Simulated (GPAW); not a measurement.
# 1T-SbSBr monolayer in an electric field

Wanted: the out-of-plane polarisability of 1T-SbSBr monolayer.

Main program and level: GPAW 26.7.0; GPAW, PAW setups; layer in a repeated cell with vacuum, relaxation of atoms and in-plane cell, in the first sound run; inputs show where later runs differ.

### Step 1. Starting point

The cell holds 3 atoms: 1 Br, 1 Sb and 1 S. Cell: a = 4.056 Å, b = 4.056 Å, c = 16.802 Å, α = 90.0°, β = 90.0°, γ = 120.0°. Vacuum lies along c.

### Step 2. Relaxation

The atoms are relaxed first, since the surface dipole, and with it the work function, follows the positions of the outer layers.

run.py reads:

```python
import json
import numpy as np
from ase import Atoms
from ase.filters import FrechetCellFilter
from ase.optimize import BFGS
from gpaw import GPAW, PW

slab = Atoms(
    ['Br', 'Sb', 'S'],
    positions=[
        [2.02813, 1.17094, 7.00000],
        [0.00000, 0.00000, 8.59131],
        [-0.00000, 2.34188, 9.80175]],
    cell=[[4.05625, 0.0, 0.0], [-2.02813, 3.51282, 0.0], [0.0, 0.0, 16.8018]],
    pbc=[True, True, True])

slab.calc = GPAW(mode=PW(600), xc='PBE', kpts={'size': (9, 9, 1), 'gamma': True},
                 occupations={'name': 'fermi-dirac', 'width': 0.05}, nbands='160%',
                 convergence={'density': 1e-05}, maxiter=200,
                 symmetry={'tolerance': 1e-3}, txt='slab.txt')
result = {}
# The in-plane cell is free; stress needs a cell that repeats along all three vectors
path = []
opt = BFGS(FrechetCellFilter(slab, mask=[1, 1, 0, 0, 0, 1]), maxstep=0.2)
opt.attach(lambda: path.append((slab.get_potential_energy(), slab.positions.tolist(), slab.get_forces().tolist())))
result['relaxed'] = bool(opt.run(fmax=0.02, steps=45))
result['path'] = path
result['cell'] = slab.cell.tolist()
print('in-plane lattice', slab.cell.cellpar().round(4)[[0, 1, 5]])
energy = slab.get_potential_energy()
fermi = slab.calc.get_fermi_level()
v = slab.calc.get_electrostatic_potential().mean((0, 1)) - fermi
n = slab.calc.get_pseudo_density().mean((0, 1))
L = slab.cell[2, 2]
z = np.arange(len(v)) * L / len(v)
low, high = slab.positions[:, 2].min(), slab.positions[:, 2].max()
below, above = np.interp([low - 4.8, high + 4.8], z, v)
slopes = [np.interp(x, z, np.gradient(v, z)) for x in (low - 4.8, high + 4.8)]
eps = np.array([[slab.calc.get_eigenvalues(k, s) for k in range(len(slab.calc.get_ibz_k_points()))]
                for s in range(slab.calc.get_number_of_spins())]) - fermi
top, bottom = eps[eps < 0].max(), eps[eps > 0].min()
dipole = slab.get_dipole_moment()[2]
print(f'energy {energy:.4f} eV, Fermi level {fermi:.4f} eV, dipole {dipole:.5f} e A')
print(f'potential 4.8 A off the faces, from the Fermi level: lower {below:.4f} eV, upper {above:.4f} eV')
print(f'slope of the potential there: lower {slopes[0]:.5f}, upper {slopes[1]:.5f} eV/A')
print(f'nearest levels on the mesh: {top:.4f} and {bottom:.4f} eV')
print('magnetic moment', round(slab.get_magnetic_moment(), 3))
result.update(energy=energy, fermi=fermi, dipole=dipole, below=below, above=above, slopes=slopes, edges=[top, bottom],
              z=z.tolist(), v=v.tolist(), n=n.tolist(), positions=slab.positions.tolist(),
              forces=slab.get_forces(apply_constraint=False).tolist(), moments=slab.get_magnetic_moments().tolist())
json.dump(result, open('result.json', 'w'))
```

Launch:

```console
$ OMP_NUM_THREADS=1 OPENBLAS_NUM_THREADS=1 python run.py
```

Output:

```text
Step          Energy          fmax
BFGS:    0      -10.994134        1.687848
BFGS:    1      -11.067005        1.423510
BFGS:    2      -11.237705        0.370561
BFGS:    3      -11.247744        0.319986
BFGS:    4      -11.257672        0.391054
BFGS:    5      -11.274949        0.426294
BFGS:    6      -11.296684        0.358479
BFGS:    7      -11.312068        0.190484
BFGS:    8      -11.317528        0.083594
BFGS:    9      -11.317976        0.054427
BFGS:   10      -11.318060        0.037406
BFGS:   11      -11.318118        0.008401
in-plane lattice [  3.9871   3.9871 120.    ]
energy -11.3181 eV, Fermi level -1.8794 eV, dipole 0.01174 e A
potential 4.8 A off the faces, from the Fermi level: lower 5.4844 eV, upper 5.4484 eV
slope of the potential there: lower 0.00924, upper 0.00929 eV/A
nearest levels on the mesh: -0.7296 and 0.6299 eV
magnetic moment 0.0
```

It took 14 min on 1 thread of Arm Neoverse N1, shared host; peak memory 0.44 GiB.

This step gave:

| Property | Result |
| --- | --- |
| dipole along the normal | 0.01174 e·Å |
| levels nearest the Fermi level on the mesh | -0.7296, 0.6299 eV from the Fermi level |

The electrostatic potential energy of an electron (without an applied field's), less the Fermi level, planar mean by z:

| z (Å) | electrostatic potential energy of an electron (without an applied field's), less the Fermi level, planar mean (eV) |
| --- | --- |
| 0 | 5.47 |
| 1 | 5.48 |
| 2 | 5.49 |
| 3 | 5.49 |
| 4 | 5.50 |
| 5 | 5.35 |
| 6 | 1.46 |
| 7 | -7.22 |
| 8 | -4.13 |
| 9 | -11.0 |
| 10 | -11.4 |
| 11 | 3.72 |
| 12 | 5.35 |
| 13 | 5.43 |
| 14 | 5.44 |
| 15 | 5.45 |
| 16 | 5.46 |

Pseudo valence density, planar mean against z:

| z (Å) | pseudo valence density, planar mean (e/Å³) |
| --- | --- |
| 0.00 | 0 |
| 0.53 | 0 |
| 0.88 | 0 |
| 1.40 | 0 |
| 1.75 | 0 |
| 2.28 | 1.7e-6 |
| 2.63 | 5.0e-6 |
| 3.15 | 2.6e-5 |
| 3.68 | 1.4e-4 |
| 4.03 | 4.2e-4 |
| 4.55 | 0.00222 |
| 4.90 | 0.00686 |
| 5.43 | 0.0374 |
| 5.78 | 0.108 |
| 6.30 | 0.286 |
| 6.83 | 0.288 |
| 7.18 | 0.311 |
| 7.70 | 0.218 |
| 8.05 | 0.305 |
| 8.58 | 1.12 |
| 8.93 | 0.804 |
| 9.45 | 0.369 |
| 9.80 | 0.334 |
| 10.33 | 0.281 |
| 10.85 | 0.127 |
| 11.20 | 0.0477 |
| 11.73 | 0.00934 |
| 12.08 | 0.00314 |
| 12.60 | 6.2e-4 |
| 12.95 | 2.1e-4 |
| 13.48 | 4.4e-5 |
| 14.00 | 9.1e-6 |
| 14.35 | 3.2e-6 |
| 14.88 | 0 |
| 15.23 | 0 |
| 15.75 | 0 |
| 16.10 | 0 |
| 16.63 | 0 |

The relaxation lowered the energy of the cell by 0.324 eV (energies extrapolated to zero smearing; the optimiser's log prints free energies). The largest force left on a free atom is 0.0084 eV/Å.

### Step 3. Plane waves, PBE

The work function is the vacuum plateau of the electrostatic potential less the Fermi level; a dipole layer lets the two faces have plateaus of their own.

This step: GPAW, PAW setups; slab in vacuum (GPAW 26.7.0).

The cell differs from the one that the last finished run ended in (c 16.802 → 17.312 Å).

run.py, as its differences from that of step 2:

```diff
@@ -3,4 +3,2 @@
 from ase import Atoms
-from ase.filters import FrechetCellFilter
-from ase.optimize import BFGS
 from gpaw import GPAW, PW
@@ -10,21 +8,14 @@
     positions=[
-        [2.02813, 1.17094, 7.00000],
-        [0.00000, 0.00000, 8.59131],
-        [-0.00000, 2.34188, 9.80175]],
-    cell=[[4.05625, 0.0, 0.0], [-2.02813, 3.51282, 0.0], [0.0, 0.0, 16.8018]],
-    pbc=[True, True, True])
+        [1.99355, 1.15097, 7.00000],
+        [-0.00000, 0.00000, 8.93299],
+        [-0.00000, 2.30195, 10.31242]],
+    cell=[[3.98708, -0.0, 0.0], [-1.99355, 3.45292, 0.0], [0.0, 0.0, 17.3124]],
+    pbc=[True, True, False])
 
-slab.calc = GPAW(mode=PW(600), xc='PBE', kpts={'size': (9, 9, 1), 'gamma': True},
+slab.calc = GPAW(mode=PW(400), xc='PBE', kpts={'size': (9, 9, 1), 'gamma': True},
                  occupations={'name': 'fermi-dirac', 'width': 0.05}, nbands='160%',
                  convergence={'density': 1e-05}, maxiter=200,
+                 poissonsolver={'dipolelayer': 'xy'},
                  symmetry={'tolerance': 1e-3}, txt='slab.txt')
 result = {}
-# The in-plane cell is free; stress needs a cell that repeats along all three vectors
-path = []
-opt = BFGS(FrechetCellFilter(slab, mask=[1, 1, 0, 0, 0, 1]), maxstep=0.2)
-opt.attach(lambda: path.append((slab.get_potential_energy(), slab.positions.tolist(), slab.get_forces().tolist())))
-result['relaxed'] = bool(opt.run(fmax=0.02, steps=45))
-result['path'] = path
-result['cell'] = slab.cell.tolist()
-print('in-plane lattice', slab.cell.cellpar().round(4)[[0, 1, 5]])
 energy = slab.get_potential_energy()
```

Output:

```text
energy -11.1773 eV, Fermi level -1.9851 eV, dipole 0.00800 e A
potential 4.8 A off the faces, from the Fermi level: lower 5.5207 eV, upper 5.4134 eV
slope of the potential there: lower -0.00003, upper 0.00005 eV/A
nearest levels on the mesh: -0.7308 and 0.6312 eV
magnetic moment 0.0
```

Wall time 34 s (1 thread); peak memory 0.2 GiB.

Numbers from this step:

```
dipole along the normal                    : 0.008000 e·Å
levels nearest the Fermi level on the mesh : -0.7308, 0.6312 eV from the Fermi level
upper work function                        : 5.413 eV
lower work function                        : 5.521 eV
upper ionisation energy                    : 6.144 eV
```

Electrostatic potential energy of an electron (without an applied field's), less the Fermi level, planar mean against z:

z (Å), electrostatic potential energy of an electron (without an applied field's), less the Fermi level, planar mean (eV) and a bar from the least value:
```
        0        5.5 ##############################
        1        5.5 ##############################
        2        5.5 ##############################
        3        5.5 ##############################
        4        5.5 ##############################
        5        5.5 ##############################
        6        3.8 ############################
        7      -10.0 #######
        8       -1.0 #####################
        9      -15.1 
       10       -8.2 ##########
       11        1.4 ########################
       12        5.2 ##############################
       13        5.4 ##############################
       14        5.4 ##############################
       15        5.4 ##############################
       16        5.4 ##############################
       17        5.4 ##############################
```

The pseudo valence density, planar mean by z:

| z (Å) | pseudo valence density, planar mean (e/Å³) |
| --- | --- |
| 0.00 | 0 |
| 0.43 | 0 |
| 0.87 | 0 |
| 1.30 | 0 |
| 1.95 | 0 |
| 2.38 | 1.1e-6 |
| 2.81 | 3.9e-6 |
| 3.25 | 1.5e-5 |
| 3.68 | 5.7e-5 |
| 4.11 | 2.2e-4 |
| 4.54 | 8.8e-4 |
| 4.98 | 0.00351 |
| 5.63 | 0.0286 |
| 6.06 | 0.108 |
| 6.49 | 0.266 |
| 6.92 | 0.279 |
| 7.36 | 0.316 |
| 7.79 | 0.241 |
| 8.22 | 0.252 |
| 8.87 | 1.13 |
| 9.31 | 0.632 |
| 9.74 | 0.369 |
| 10.17 | 0.308 |
| 10.60 | 0.281 |
| 11.04 | 0.161 |
| 11.47 | 0.0500 |
| 12.12 | 0.00667 |
| 12.55 | 0.00174 |
| 12.98 | 4.6e-4 |
| 13.42 | 1.3e-4 |
| 13.85 | 3.4e-5 |
| 14.28 | 9.8e-6 |
| 14.72 | 3.1e-6 |
| 15.15 | 1.2e-6 |
| 15.80 | 0 |
| 16.23 | 0 |
| 16.66 | 0 |
| 17.10 | 0 |

The layer is gapped, so the Fermi level lies somewhere inside the gap, set by smearing and numerics, and these work functions are no property of the material; the band edges below the vacuum level are. The potential is flat to 5.4e-5 eV/Å where it is read, so the vacuum is wide enough.

### Step 4. Field on

A uniform field along the normal polarises the slab; the atoms stay fixed, so this is the electronic response alone.

run.py, as its differences from that of step 3:

```diff
@@ -4,2 +4,3 @@
 from gpaw import GPAW, PW
+from gpaw.external import ConstantElectricField
 
@@ -18,2 +19,3 @@
                  poissonsolver={'dipolelayer': 'xy'},
+                 external=ConstantElectricField(-0.2, [0, 0, 1]),
                  symmetry={'tolerance': 1e-3}, txt='slab.txt')
```

Output:

```text
energy -11.1833 eV, Fermi level -1.9889 eV, dipole -0.06873 e A
potential 4.8 A off the faces, from the Fermi level: lower 5.0203 eV, upper 5.9237 eV
slope of the potential there: lower -0.00005, upper 0.00011 eV/A
nearest levels on the mesh: -0.7371 and 0.6371 eV
magnetic moment 0.0
```

Elapsed: 94 s, on 1 thread; peak memory 0.29 GiB.

Numbers from this step:

```
dipole along the normal                                         : -0.06873 e·Å
levels nearest the Fermi level on the mesh                      : -0.7371, 0.6371 eV from the Fermi level
potential below the slab, the applied field's own ramp left out : 5.020 eV from the Fermi level
potential above the slab, the applied field's own ramp left out : 5.924 eV from the Fermi level
```

The electrostatic potential energy of an electron (without an applied field's), less the Fermi level, planar mean by z:

| z (Å) | electrostatic potential energy of an electron (without an applied field's), less the Fermi level, planar mean (eV) |
| --- | --- |
| 0.0 | 5.47 |
| 0.5 | 5.02 |
| 1.0 | 5.02 |
| 1.5 | 5.02 |
| 2.0 | 5.02 |
| 2.5 | 5.02 |
| 3.0 | 5.02 |
| 3.5 | 5.02 |
| 4.0 | 5.02 |
| 4.5 | 5.01 |
| 5.0 | 4.96 |
| 5.5 | 4.70 |
| 6.0 | 3.39 |
| 6.5 | -2.32 |
| 7.0 | -10.3 |
| 7.5 | -3.66 |
| 8.0 | -1.10 |
| 8.5 | -8.46 |
| 9.0 | -15.0 |
| 9.5 | -7.19 |
| 10.0 | -7.90 |
| 10.5 | -8.30 |
| 11.0 | 1.83 |
| 11.5 | 5.02 |
| 12.0 | 5.73 |
| 12.5 | 5.88 |
| 13.0 | 5.91 |
| 13.5 | 5.92 |
| 14.0 | 5.92 |
| 14.5 | 5.92 |
| 15.0 | 5.92 |
| 15.5 | 5.92 |
| 16.0 | 5.92 |
| 16.5 | 5.92 |
| 17.0 | 5.84 |

Force by atom:

| atom | x (eV/Å) | y (eV/Å) | z (eV/Å) | size |
| --- | --- | --- | --- | --- |
| Br1 | 0.0000 | 0.0000 | 0.0324 | 0.0324 |
| Sb2 | 0.0000 | 0.0000 | -0.0617 | 0.0617 |
| S3 | 0.0000 | 0.0000 | 0.0286 | 0.0286 |

The dipole is now -0.0687 e Å, against 0.0080 in the run without a field.

### Step 5. In a field

run.py, as its differences from that of step 4:

```diff
@@ -19,3 +19,3 @@
                  poissonsolver={'dipolelayer': 'xy'},
-                 external=ConstantElectricField(-0.2, [0, 0, 1]),
+                 external=ConstantElectricField(-0.1, [0, 0, 1]),
                  symmetry={'tolerance': 1e-3}, txt='slab.txt')
```

Output:

```text
energy -11.1784 eV, Fermi level -1.9867 eV, dipole -0.03027 e A
potential 4.8 A off the faces, from the Fermi level: lower 5.2701 eV, upper 5.6679 eV
slope of the potential there: lower -0.00006, upper 0.00009 eV/A
nearest levels on the mesh: -0.7340 and 0.6341 eV
magnetic moment 0.0
```

Wall time 94 s (1 thread); peak memory 0.29 GiB.

This step gave:

| Property | Result |
| --- | --- |
| dipole along the normal | -0.03027 e·Å |
| levels nearest the Fermi level on the mesh | -0.7340, 0.6341 eV from the Fermi level |
| potential below the slab, the applied field's own ramp left out | 5.270 eV from the Fermi level |
| potential above the slab, the applied field's own ramp left out | 5.668 eV from the Fermi level |

Electrostatic potential energy of an electron (without an applied field's), less the Fermi level, planar mean against z:

| z (Å) | electrostatic potential energy of an electron (without an applied field's), less the Fermi level, planar mean (eV) |
| --- | --- |
| 0 | 5.47 |
| 1 | 5.27 |
| 2 | 5.27 |
| 3 | 5.27 |
| 4 | 5.27 |
| 5 | 5.21 |
| 6 | 3.61 |
| 7 | -10.2 |
| 8 | -1.04 |
| 9 | -15.0 |
| 10 | -8.03 |
| 11 | 1.62 |
| 12 | 5.48 |
| 13 | 5.66 |
| 14 | 5.67 |
| 15 | 5.67 |
| 16 | 5.67 |
| 17 | 5.63 |

The dipole is now -0.0303 e Å, against 0.0080 in the run without a field.

### Step 6. In a field

run.py, as its differences from that of step 5:

```diff
@@ -19,3 +19,3 @@
                  poissonsolver={'dipolelayer': 'xy'},
-                 external=ConstantElectricField(-0.1, [0, 0, 1]),
+                 external=ConstantElectricField(-0.05, [0, 0, 1]),
                  symmetry={'tolerance': 1e-3}, txt='slab.txt')
```

Output:

```text
energy -11.1774 eV, Fermi level -1.9858 eV, dipole -0.01105 e A
potential 4.8 A off the faces, from the Fermi level: lower 5.3953 eV, upper 5.5406 eV
slope of the potential there: lower -0.00006, upper 0.00009 eV/A
nearest levels on the mesh: -0.7325 and 0.6326 eV
magnetic moment 0.0
```

It took 93 s on 1 thread; peak memory 0.29 GiB.

Table of electrostatic potential energy of an electron (without an applied field's), less the Fermi level, planar mean by z:

| z (Å) | electrostatic potential energy of an electron (without an applied field's), less the Fermi level, planar mean (eV) |
| --- | --- |
| 0.0 | 5.47 |
| 0.5 | 5.40 |
| 1.0 | 5.40 |
| 1.5 | 5.40 |
| 2.0 | 5.40 |
| 2.5 | 5.40 |
| 3.0 | 5.40 |
| 3.5 | 5.39 |
| 4.0 | 5.39 |
| 4.5 | 5.38 |
| 5.0 | 5.33 |
| 5.5 | 5.07 |
| 6.0 | 3.73 |
| 6.5 | -2.03 |
| 7.0 | -10.1 |
| 7.5 | -3.49 |
| 8.0 | -1.01 |
| 8.5 | -8.43 |
| 9.0 | -15.0 |
| 9.5 | -7.31 |
| 10.0 | -8.10 |
| 10.5 | -8.56 |
| 11.0 | 1.51 |
| 11.5 | 4.66 |
| 12.0 | 5.35 |
| 12.5 | 5.50 |
| 13.0 | 5.53 |
| 13.5 | 5.54 |
| 14.0 | 5.54 |
| 14.5 | 5.54 |
| 15.0 | 5.54 |
| 15.5 | 5.54 |
| 16.0 | 5.54 |
| 16.5 | 5.54 |
| 17.0 | 5.53 |

### Step 7. In a field

run.py, as its differences from that of step 6:

```diff
@@ -19,3 +19,3 @@
                  poissonsolver={'dipolelayer': 'xy'},
-                 external=ConstantElectricField(-0.05, [0, 0, 1]),
+                 external=ConstantElectricField(0.05, [0, 0, 1]),
                  symmetry={'tolerance': 1e-3}, txt='slab.txt')
```

Output:

```text
energy -11.1782 eV, Fermi level -1.9846 eV, dipole 0.02737 e A
potential 4.8 A off the faces, from the Fermi level: lower 5.6466 eV, upper 5.2868 eV
slope of the potential there: lower -0.00007, upper 0.00008 eV/A
nearest levels on the mesh: -0.7293 and 0.6296 eV
magnetic moment 0.0
```

Elapsed: 94 s, on 1 thread; peak memory 0.29 GiB.

### Step 8. Field on

run.py, as its differences from that of step 7:

```diff
@@ -19,3 +19,3 @@
                  poissonsolver={'dipolelayer': 'xy'},
-                 external=ConstantElectricField(0.05, [0, 0, 1]),
+                 external=ConstantElectricField(0.1, [0, 0, 1]),
                  symmetry={'tolerance': 1e-3}, txt='slab.txt')
```

Output:

```text
energy -11.1800 eV, Fermi level -1.9843 eV, dipole 0.04658 e A
potential 4.8 A off the faces, from the Fermi level: lower 5.7726 eV, upper 5.1603 eV
slope of the potential there: lower -0.00007, upper 0.00007 eV/A
nearest levels on the mesh: -0.7277 and 0.6281 eV
magnetic moment 0.0
```

Run time: 93 s. Hardware: 1 thread; peak memory 0.29 GiB.

Table of electrostatic potential energy of an electron (without an applied field's), less the Fermi level, planar mean by z:

| z (Å) | electrostatic potential energy of an electron (without an applied field's), less the Fermi level, planar mean (eV) |
| --- | --- |
| 0.0 | 5.47 |
| 0.5 | 5.77 |
| 1.0 | 5.77 |
| 1.5 | 5.77 |
| 2.0 | 5.77 |
| 2.5 | 5.77 |
| 3.0 | 5.77 |
| 3.5 | 5.77 |
| 4.0 | 5.77 |
| 4.5 | 5.76 |
| 5.0 | 5.70 |
| 5.5 | 5.43 |
| 6.0 | 4.07 |
| 6.5 | -1.73 |
| 7.0 | -9.88 |
| 7.5 | -3.33 |
| 8.0 | -0.917 |
| 8.5 | -8.41 |
| 9.0 | -15.1 |
| 9.5 | -7.44 |
| 10.0 | -8.29 |
| 10.5 | -8.82 |
| 11.0 | 1.20 |
| 11.5 | 4.31 |
| 12.0 | 4.98 |
| 12.5 | 5.12 |
| 13.0 | 5.15 |
| 13.5 | 5.16 |
| 14.0 | 5.16 |
| 14.5 | 5.16 |
| 15.0 | 5.16 |
| 15.5 | 5.16 |
| 16.0 | 5.16 |
| 16.5 | 5.16 |
| 17.0 | 5.22 |

The dipole is now 0.0466 e Å, against 0.0080 in the run without a field.

### Step 9. Field on

run.py, as its differences from that of step 8:

```diff
@@ -19,3 +19,3 @@
                  poissonsolver={'dipolelayer': 'xy'},
-                 external=ConstantElectricField(0.1, [0, 0, 1]),
+                 external=ConstantElectricField(0.2, [0, 0, 1]),
                  symmetry={'tolerance': 1e-3}, txt='slab.txt')
```

Output:

```text
energy -11.1866 eV, Fermi level -1.9841 eV, dipole 0.08499 e A
potential 4.8 A off the faces, from the Fermi level: lower 6.0253 eV, upper 4.9082 eV
slope of the potential there: lower -0.00008, upper 0.00006 eV/A
nearest levels on the mesh: -0.7245 and 0.6249 eV
magnetic moment 0.0
```

The job ended after 99 s (1 thread; peak memory 0.29 GiB).

The dipole is now 0.0850 e Å, against 0.0080 in the run without a field.

(Continued in part 2 of 2.)

[Logs are printed without paths, hosts, clocks, repeated set-up lines and the standing remarks that a program may print on its own settings, such as how far it seeks lower states.]

[Hosts, paths, dates, database ids (printed as entryN), source tags and the programs' standing remarks are cut or masked in the printed files.]
